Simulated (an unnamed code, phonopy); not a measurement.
# YC (hypothetical, Fm-3m): a volume series of phonon spectra, part 3 of 4

Wanted: mode Grüneisen parameters of YC (hypothetical) and a free-energy fit over volumes. The crystal structure is hypothetical: it was made by swapping elements on a known structure type.

unnamed code; DFT PBEsol, scalar-relativistic, plane waves, PAW.

So far, highest frequency (cm⁻¹): step 5 (phonons, V/V0 1) 446.

### Step 8. Single point at a scaled cell, V/V0 0.985

Symmetry fixes every atom, so a single point at the scaled cell gives the energy and pressure of this member.

The cell differs from the one that the last finished run ended in (a 3.576 → 3.541 Å, b 3.576 → 3.541 Å, c 3.576 → 3.541 Å).

Contents of input.yaml:

```yaml
crystal:
  lattice:
    - [0.0, 2.5037390022, 2.5037390022]
    - [2.5037390022, 0.0, 2.5037390022]
    - [2.5037390022, 2.5037390022, 0.0]
  atoms:
    - { symbol: "Y", position: [0.0, 0.0, 0.0] }
    - { symbol: C, position: [0.5, 0.5, 0.5] }
kpoints:
  mp_grid: { grid: [16, 16, 16] }
hamiltonian:
  xc: pbesol
scf:
  occupations: { method: methfessel_paxton, width: 0.15 }
output:
  forces: true
  stress: true
  eigenvalues: true
  write_density: true
  write_potential: true
  elf: true
  volumetric_format: npy
```

Started as:

```sh
$ dft run input.yaml --threads 4 --pin off --max-ram 8192MiB --backend cpu --events-out ev --progress --plain --runs-dir out
```

Numbers of over 12 decimals in the logs are rounded to 6 here.

The program printed:

```text
[...]
Crystal: 2 atoms, lattice volume = 31.390 Å³
Basis set: ecut = 420 eV, 609 PW (Γ), exchange–correlation on 48×48×48 points (8 copies of the dense FFT grid, shifted against one another)
Bands: 12, of which v1, the nominal top of the filled ones, is band 8 counted from 1 (7 counted from 0)
Symmetry: 48 space group operations
[...]
k-points: 145 of 4096
[...]
--- Band table (eV; the first three rows and the last of 145) ---
  k-point 0: bands = [... 4 lower, 1.0680, 12.2139, 12.2139, 12.2139, 13.9600, 13.9600, 13.9600, 15.7450]
  k-point 1: bands = [... 4 lower, 1.1458, 11.8695, 11.9894, 11.9894, 14.0773, 14.0773, 14.0916, 16.0205]
  k-point 2: bands = [... 4 lower, 1.3696, 11.1162, 11.4956, 11.4956, 14.3080, 14.3675, 14.3675, 16.7207]
  k-point 144: bands = [... 4 lower, 2.5686, 9.5549, 9.9247, 9.9247, 15.3454, 15.3454, 18.6196, 19.1161]
[key lines of the parts left out:]
SCF converged after 5 iterations
Free energy (F): -4041.768054 eV
Fermi energy:    10.576142 eV
P = ⅓ Tr σ = 2.0713 GPa (20.713 kbar)
```

Wall time 0.91 s (4 threads of Arm Neoverse V2, shared host); peak memory 0.35 GiB; 3 s of CPU time.

The run ends at a pressure of 2.07 GPa.

### Step 9. Phonons, V/V0 0.985

Phonons at this volume give one point of F(V, T); meshes stay fixed along the series.

input.yaml, the sections that differ from step 8:

```yaml
output:
  eigenvalues: true
phonons:
  method: dfpt
  qmesh: [4, 4, 4]
  temperatures: { t_max: 1000, t_step: 50 }
  qpath:
    path:
      - [[0.0, 0.0, 0.0], [0.5, 0.0, 0.5], [0.625, 0.25, 0.625]]
      - [[0.375, 0.375, 0.75], [0.0, 0.0, 0.0], [0.5, 0.5, 0.5], [0.5, 0.25, 0.75], [0.5, 0.0, 0.5]]
    npoints: 10
# crystal, kpoints, hamiltonian, scf: as in step 8
```

The program printed:

```text
[...]
Crystal: 2 atoms, lattice volume = 31.390 Å³
Basis set: ecut = 420 eV, 609 PW (Γ), exchange–correlation on 48×48×48 points (8 copies of the dense FFT grid, shifted against one another)
Bands: 12, of which v1, the nominal top of the filled ones, is band 8 counted from 1 (7 counted from 0)
Symmetry: 48 space group operations
k-points: 145 of 4096
[...]
k-point 144: bands = [... 4 lower, 2.5685, 9.5548, 9.9247, 9.9247, 15.3454, 15.3454, 18.6198, 19.1162]
[...]
ASR residual: 6.853e-5 → 0.000e0 eV/Å²; symmetrization residual: 7.517e-8 eV/Å²
  ASR residual per site (eV/Å²): 6.85e-5 4.66e-5
  Γ frequencies (cm⁻¹): 0.00 0.00 0.00 344.57 344.57 344.57
--- Phonons (arbitrary-q DFPT): 8 irreducible q on the 4×4×4 mesh ---
[...]
interpolated dispersion: 62 rows × 6 modes
[...]
[key lines of the parts left out:]
SCF converged after 7 iterations
Free energy (F): -4041.768054 eV
Fermi energy:    10.576085 eV
```

Elapsed: 3.6 min, on 4 threads; peak memory 3.3 GiB; 14 min of CPU time.

No mode is imaginary beyond numerical noise at the solved wavevectors. The highest zone-centre mode (no LO–TO term) moved by +2.5 % for a volume change of -1.5 %.

### Step 10. A cell at another volume, V/V0 1.03

Symmetry fixes every atom, so a single point at the scaled cell gives the energy and pressure of this member.

input.yaml, the sections that differ from step 9:

```yaml
crystal:
  lattice:
    - [0.0, 2.5413006803, 2.5413006803]
    - [2.5413006803, 0.0, 2.5413006803]
    - [2.5413006803, 2.5413006803, 0.0]
  atoms:
    - { symbol: "Y", position: [0.0, 0.0, 0.0] }
    - { symbol: C, position: [0.5, 0.5, 0.5] }
output:
  forces: true
  stress: true
  eigenvalues: true
# kpoints, hamiltonian, scf: as in step 9
# phonons: removed
```

The program printed:

```text
[...]
Crystal: 2 atoms, lattice volume = 32.825 Å³
Basis set: ecut = 420 eV, 645 PW (Γ), exchange–correlation on 50×50×50 points (8 copies of the dense FFT grid, shifted against one another)
Bands: 12, of which v1, the nominal top of the filled ones, is band 8 counted from 1 (7 counted from 0)
Symmetry: 48 space group operations
[...]
k-points: 145 of 4096
[...]
--- Band table (eV; the first three rows and the last of 145) ---
  k-point 0: bands = [... 4 lower, 0.6020, 11.6022, 11.6022, 11.6022, 13.3309, 13.3309, 13.3309, 15.0149]
  k-point 1: bands = [... 4 lower, 0.6732, 11.2656, 11.3906, 11.3906, 13.4421, 13.4421, 13.4542, 15.2746]
  k-point 2: bands = [... 4 lower, 0.8784, 10.5286, 10.9223, 10.9223, 13.6542, 13.7181, 13.7181, 15.9367]
  k-point 144: bands = [... 4 lower, 2.0484, 9.0382, 9.3217, 9.3217, 14.6469, 14.6469, 17.7140, 18.1144]
[key lines of the parts left out:]
SCF converged after 6 iterations
Free energy (F): -4041.759705 eV
Fermi energy:    10.017837 eV
P = ⅓ Tr σ = -3.7176 GPa (-37.176 kbar)
```

The job ended after 0.82 s (4 threads; peak memory 0.35 GiB; 2.6 s of CPU time).

The run ends at a pressure of -3.72 GPa.

### Step 11. Phonons, V/V0 1.03

Phonons at this volume give one point of F(V, T); meshes stay fixed along the series.

input.yaml, the sections that differ from step 10:

```yaml
output:
  eigenvalues: true
phonons:
  method: dfpt
  qmesh: [4, 4, 4]
  temperatures: { t_max: 1000, t_step: 50 }
  qpath:
    path:
      - [[0.0, 0.0, 0.0], [0.5, 0.0, 0.5], [0.625, 0.25, 0.625]]
      - [[0.375, 0.375, 0.75], [0.0, 0.0, 0.0], [0.5, 0.5, 0.5], [0.5, 0.25, 0.75], [0.5, 0.0, 0.5]]
    npoints: 10
# crystal, kpoints, hamiltonian, scf: as in step 10
```

The program printed:

```text
[...]
Crystal: 2 atoms, lattice volume = 32.825 Å³
Basis set: ecut = 420 eV, 645 PW (Γ), exchange–correlation on 50×50×50 points (8 copies of the dense FFT grid, shifted against one another)
Bands: 12, of which v1, the nominal top of the filled ones, is band 8 counted from 1 (7 counted from 0)
Symmetry: 48 space group operations
k-points: 145 of 4096
[...]
k-point 144: bands = [... 4 lower, 2.0484, 9.0382, 9.3217, 9.3217, 14.6469, 14.6469, 17.7140, 18.1144]
[...]
ASR residual: 1.043e-5 → 0.000e0 eV/Å²; symmetrization residual: 3.528e-8 eV/Å²
  ASR residual per site (eV/Å²): 3.87e-6 1.04e-5
  Γ frequencies (cm⁻¹): 0.00 0.00 0.00 319.25 319.25 319.25
--- Phonons (arbitrary-q DFPT): 8 irreducible q on the 4×4×4 mesh ---
[...]
interpolated dispersion: 62 rows × 6 modes
[...]
[key lines of the parts left out:]
SCF converged after 8 iterations
Free energy (F): -4041.759705 eV
Fermi energy:    10.017837 eV
```

It took 4.7 min on 4 threads; peak memory 3.4 GiB; 18 min of CPU time.

No mode is imaginary beyond numerical noise at the solved wavevectors. The highest zone-centre mode (no LO–TO term) moved by -5.0 % for a volume change of +3.0 %.

### Step 12. A cell at another volume, V/V0 0.97

Symmetry fixes every atom, so a single point at the scaled cell gives the energy and pressure of this member.

The cell differs from the one that the last finished run ended in (a 3.594 → 3.523 Å, b 3.594 → 3.523 Å, c 3.594 → 3.523 Å).

input.yaml, the sections that differ from step 11:

```yaml
crystal:
  lattice:
    - [0.0, 2.4909646014, 2.4909646014]
    - [2.4909646014, 0.0, 2.4909646014]
    - [2.4909646014, 2.4909646014, 0.0]
  atoms:
    - { symbol: "Y", position: [0.0, 0.0, 0.0] }
    - { symbol: C, position: [0.5, 0.5, 0.5] }
output:
  forces: true
  stress: true
  eigenvalues: true
# kpoints, hamiltonian, scf: as in step 11
# phonons: removed
```

The program printed:

```text
[...]
Crystal: 2 atoms, lattice volume = 30.912 Å³
Basis set: ecut = 420 eV, 609 PW (Γ), exchange–correlation on 48×48×48 points (8 copies of the dense FFT grid, shifted against one another)
Bands: 12, of which v1, the nominal top of the filled ones, is band 8 counted from 1 (7 counted from 0)
Symmetry: 48 space group operations
[...]
k-points: 145 of 4096
[...]
--- Band table (eV; the first three rows and the last of 145) ---
  k-point 0: bands = [... 4 lower, 1.2344, 12.4295, 12.4295, 12.4295, 14.1805, 14.1805, 14.1805, 16.0013]
  k-point 1: bands = [... 4 lower, 1.3147, 12.0824, 12.2004, 12.2004, 14.3000, 14.3000, 14.3151, 16.2823]
  k-point 2: bands = [... 4 lower, 1.5453, 11.3231, 11.6976, 11.6976, 14.5370, 14.5953, 14.5953, 16.9961]
  k-point 144: bands = [... 4 lower, 2.7529, 9.7370, 10.1395, 10.1395, 15.5905, 15.5905, 18.9381, 19.4694]
[key lines of the parts left out:]
SCF converged after 5 iterations
Free energy (F): -4041.758577 eV
Fermi energy:    10.773411 eV
P = ⅓ Tr σ = 4.3106 GPa (43.106 kbar)
```

It took 0.73 s on 4 threads; peak memory 0.34 GiB.

The run ends at a pressure of 4.31 GPa.

### Step 13. Phonons, V/V0 0.97

The same q-mesh and k-mesh are kept at every volume, so that much of their error can cancel in the differences.

input.yaml, the sections that differ from step 12:

```yaml
output:
  eigenvalues: true
phonons:
  method: dfpt
  qmesh: [4, 4, 4]
  temperatures: { t_max: 1000, t_step: 50 }
  qpath:
    path:
      - [[0.0, 0.0, 0.0], [0.5, 0.0, 0.5], [0.625, 0.25, 0.625]]
      - [[0.375, 0.375, 0.75], [0.0, 0.0, 0.0], [0.5, 0.5, 0.5], [0.5, 0.25, 0.75], [0.5, 0.0, 0.5]]
    npoints: 10
# crystal, kpoints, hamiltonian, scf: as in step 12
```

The program printed:

```text
[...]
Crystal: 2 atoms, lattice volume = 30.912 Å³
Basis set: ecut = 420 eV, 609 PW (Γ), exchange–correlation on 48×48×48 points (8 copies of the dense FFT grid, shifted against one another)
Bands: 12, of which v1, the nominal top of the filled ones, is band 8 counted from 1 (7 counted from 0)
Symmetry: 48 space group operations
k-points: 145 of 4096
[...]
k-point 144: bands = [... 4 lower, 2.7529, 9.7370, 10.1394, 10.1394, 15.5905, 15.5905, 18.9383, 19.4695]
[...]
ASR residual: 7.793e-5 → 0.000e0 eV/Å²; symmetrization residual: 8.485e-8 eV/Å²
  ASR residual per site (eV/Å²): 7.63e-5 7.79e-5
  Γ frequencies (cm⁻¹): 0.00 0.00 0.00 353.00 353.00 353.00
--- Phonons (arbitrary-q DFPT): 8 irreducible q on the 4×4×4 mesh ---
[...]
interpolated dispersion: 62 rows × 6 modes
[...]
[key lines of the parts left out:]
SCF converged after 7 iterations
Free energy (F): -4041.758577 eV
Fermi energy:    10.773365 eV
```

Run time: 3.6 min. Hardware: 4 threads; peak memory 3.3 GiB; 14 min of CPU time.

No LO-TO term. The phonon branches at the labelled points (cm⁻¹):

| point | branch 1 | branch 2 | branch 3 | branch 4 | branch 5 | branch 6 |
| --- | --- | --- | --- | --- | --- | --- |
| Γ | 0 | 0 | 0 | 353 | 353 | 353 |
| halfway | 102 | 102 | 191 | 350 | 350 | 356 |
| X | 122 | 122 | 240 | 339 | 339 | 403 |
| halfway | 125 | 142 | 234 | 326 | 331 | 401 |
| U | 136 | 181 | 218 | 312 | 326 | 395 |
| jump to K | 136 | 181 | 218 | 312 | 326 | 395 |
| halfway | 119 | 141 | 192 | 278 | 343 | 397 |
| Γ | 0 | 0 | 0 | 353 | 353 | 353 |
| halfway | 112 | 112 | 174 | 311 | 311 | 374 |
| L | 169 | 169 | 221 | 340 | 340 | 463 |
| halfway | 163 | 177 | 215 | 305 | 351 | 418 |
| W | 159 | 194 | 194 | 252 | 371 | 371 |
| halfway | 140 | 147 | 228 | 298 | 341 | 398 |
| X | 122 | 122 | 240 | 339 | 339 | 403 |

The phonon branches as a text plot (rows in cm⁻¹):

```
    453 |                                       *****
    434 |                                      *     *
    415 |                    ***              *       *
    395 |        ************   *            *         **   *****
    376 |       *           *    *          *            ***
    357 |**    ***         * ***  **********          ***  **
    338 |  ****   ******        ******   **    *******       ****
    318 |              ****                ****     **        *
    299 |                  **     **                  **
    280 |                    *****                      *   **
    260 |                                                ***
    241 |         ******                                      ***
    222 |        *      ***                    ********     **
    203 |       *          *****             **        *****
    183 |      *         ** *   *           *        ***** *
    164 |    **         *   **** *             ***************
    145 |   *          *  **   ** **       *  *             ***
    125 |       **********      *            *                ***
    106 |      *                 *        * *
     87 |  * **                  ****      *
     68 |                         **     **
     48 | * *                       **   *
     29 |  *                        **  *
     10 |**                          ****
         Γ           X  U|K            Γ         L        W     X
```

No mode is imaginary beyond numerical noise at the solved wavevectors. The highest zone-centre mode (no LO–TO term) moved by +5.0 % for a volume change of -3.0 %.

### Step 14. A cell at another volume, V/V0 1.05

Symmetry fixes every atom, so a single point at the scaled cell gives the energy and pressure of this member.

The cell differs from the one that the last finished run ended in (a 3.523 → 3.617 Å, b 3.523 → 3.617 Å, c 3.523 → 3.617 Å).

input.yaml, the sections that differ from step 13:

```yaml
crystal:
  lattice:
    - [0.0, 2.5576438991, 2.5576438991]
    - [2.5576438991, 0.0, 2.5576438991]
    - [2.5576438991, 2.5576438991, 0.0]
  atoms:
    - { symbol: "Y", position: [0.0, 0.0, 0.0] }
    - { symbol: C, position: [0.5, 0.5, 0.5] }
output:
  forces: true
  stress: true
  eigenvalues: true
# kpoints, hamiltonian, scf: as in step 13
# phonons: removed
```

The program printed:

```text
[...]
Crystal: 2 atoms, lattice volume = 33.462 Å³
Basis set: ecut = 420 eV, 645 PW (Γ), exchange–correlation on 50×50×50 points (8 copies of the dense FFT grid, shifted against one another)
Bands: 12, of which v1, the nominal top of the filled ones, is band 8 counted from 1 (7 counted from 0)
Symmetry: 48 space group operations
[...]
k-points: 145 of 4096
[...]
--- Band table (eV; the first three rows and the last of 145) ---
  k-point 0: bands = [... 4 lower, 0.4098, 11.3467, 11.3467, 11.3467, 13.0657, 13.0657, 13.0657, 14.7075]
  k-point 1: bands = [... 4 lower, 0.4783, 11.0129, 11.1401, 11.1401, 13.1744, 13.1744, 13.1856, 14.9608]
  k-point 2: bands = [... 4 lower, 0.6760, 10.2826, 10.6823, 10.6823, 13.3786, 13.4443, 13.4444, 15.6072]
  k-point 144: bands = [... 4 lower, 1.8320, 8.8223, 9.0722, 9.0722, 14.3533, 14.3533, 17.3336, 17.6951]
[key lines of the parts left out:]
SCF converged after 5 iterations
Free energy (F): -4041.740522 eV
Fermi energy:    9.784779 eV
P = ⅓ Tr σ = -5.8960 GPa (-58.960 kbar)
```

The job ended after 0.73 s (4 threads; peak memory 0.35 GiB).

The run ends at a pressure of -5.90 GPa.

### Step 15. Lattice dynamics at this volume, V/V0 1.05

Phonons at this volume give one point of F(V, T); meshes stay fixed along the series.

input.yaml, the sections that differ from step 14:

```yaml
output:
  eigenvalues: true
phonons:
  method: dfpt
  qmesh: [4, 4, 4]
  temperatures: { t_max: 1000, t_step: 50 }
  qpath:
    path:
      - [[0.0, 0.0, 0.0], [0.5, 0.0, 0.5], [0.625, 0.25, 0.625]]
      - [[0.375, 0.375, 0.75], [0.0, 0.0, 0.0], [0.5, 0.5, 0.5], [0.5, 0.25, 0.75], [0.5, 0.0, 0.5]]
    npoints: 10
# crystal, kpoints, hamiltonian, scf: as in step 14
```

The program printed:

```text
[...]
Crystal: 2 atoms, lattice volume = 33.462 Å³
Basis set: ecut = 420 eV, 645 PW (Γ), exchange–correlation on 50×50×50 points (8 copies of the dense FFT grid, shifted against one another)
Bands: 12, of which v1, the nominal top of the filled ones, is band 8 counted from 1 (7 counted from 0)
Symmetry: 48 space group operations
k-points: 145 of 4096
[...]
k-point 144: bands = [... 4 lower, 1.8318, 8.8222, 9.0721, 9.0721, 14.3533, 14.3533, 17.3338, 17.6952]
[...]
ASR residual: 4.157e-5 → 0.000e0 eV/Å²; symmetrization residual: 1.865e-8 eV/Å²
  ASR residual per site (eV/Å²): 3.84e-5 4.16e-5
  Γ frequencies (cm⁻¹): 0.00 0.00 0.00 308.05 308.05 308.05
--- Phonons (arbitrary-q DFPT): 8 irreducible q on the 4×4×4 mesh ---
[...]
interpolated dispersion: 62 rows × 6 modes
[...]
[key lines of the parts left out:]
SCF converged after 7 iterations
Free energy (F): -4041.740522 eV
Fermi energy:    9.784693 eV
```

Run time: 4.3 min. Hardware: 4 threads; peak memory 3.5 GiB.

No mode is imaginary beyond numerical noise at the solved wavevectors. The highest zone-centre mode (no LO–TO term) moved by -8.4 % for a volume change of +5.0 %.

### Step 16. How the modes move with volume

This step: DFT PBEsol, scalar-relativistic, plane waves, PAW (phonopy 4.10.0).

This step gave:

```
share of modes with a negative Grüneisen parameter : 0.063
```

Mean Grüneisen, by row:

| T (K) | heat-capacity-weighted mean | root mean square |
| --- | --- | --- |
| 50 | 0.784 | 1.155 |
| 100 | 1.038 | 1.282 |
| 200 | 1.167 | 1.347 |
| 300 | 1.194 | 1.36 |
| 500 | 1.207 | 1.366 |
| 800 | 1.212 | 1.367 |

The mean mode Grueneisen parameter by wavenumber:

| wavenumber (cm⁻¹) | mean mode Grueneisen parameter |
| --- | --- |
| 7 | - |
| 22 | -0.283 |
| 37 | -0.758 |
| 52 | 0.163 |
| 67 | 0.801 |
| 82 | 0.335 |
| 96 | 1.02 |
| 111 | 0.455 |
| 126 | 0.635 |
| 141 | 0.329 |
| 156 | 1.09 |
| 170 | 0.902 |
| 185 | 1.14 |
| 200 | 1.32 |
| 215 | 1.26 |
| 230 | 1.22 |
| 244 | 0.984 |
| 259 | 1.3 |
| 274 | 1.66 |
| 289 | 1.66 |
| 304 | 1.67 |
| 318 | 1.7 |
| 333 | 1.67 |
| 348 | 1.5 |
| 363 | 1.37 |
| 378 | 1.23 |
| 393 | 1.13 |
| 407 | 1.13 |
| 422 | 1.15 |
| 437 | 1.19 |

Volume series, by row:

| V/V0 | V (Å³/atom) | pressure (GPa) | E - E0 (meV/atom) | gap (eV) | zero-point energy (meV/atom) | lowest on the path (cm⁻¹) | highest at Gamma without the LO-TO term (cm⁻¹) |
| --- | --- | --- | --- | --- | --- | --- | --- |
| 0.97 | 15.46 | 4.311 | 6.282 | 0 | 48.03 | 0 | 353 |
| 0.985 | 15.7 | 2.071 | 1.533 | 0 | 47.14 | 0 | 344.6 |
| 1 | 15.93 | -0.006 | 0 | 0 | 46.23 | 0 | 336.1 |
| 1.015 | 16.17 | -1.932 | 1.452 | 0 | 45.31 | 0 | 327.7 |
| 1.03 | 16.41 | -3.718 | 5.674 | 0 | 44.38 | 0 | 319.2 |
| 1.05 | 16.73 | -5.896 | 15.25 | 0 | 43.12 | 0 | 308.1 |

Table of optical frequency at Gamma without the LO-TO term, mode 4 by V/V0:

| V/V0 | optical frequency at Gamma without the LO-TO term, mode 4 (cm⁻¹) |
| --- | --- |
| 0.9700 | 353 |
| 0.9850 | 345 |
| 1.0000 | 336 |
| 1.0150 | 328 |
| 1.0300 | 319 |
| 1.0500 | 308 |

(Continued in part 4 of 4.)

[Logs are printed without paths, hosts, clocks, repeated set-up lines and the standing remarks that a program may print on its own settings, such as how far it seeks lower states.]

[Hosts, paths, dates, database ids (printed as entryN), source tags and the programs' standing remarks are cut or masked in the printed files.]

[A step with changed settings may run another functional than the one named; its input shows which.]

[Of the runs on displaced cells, only some may be shown.]
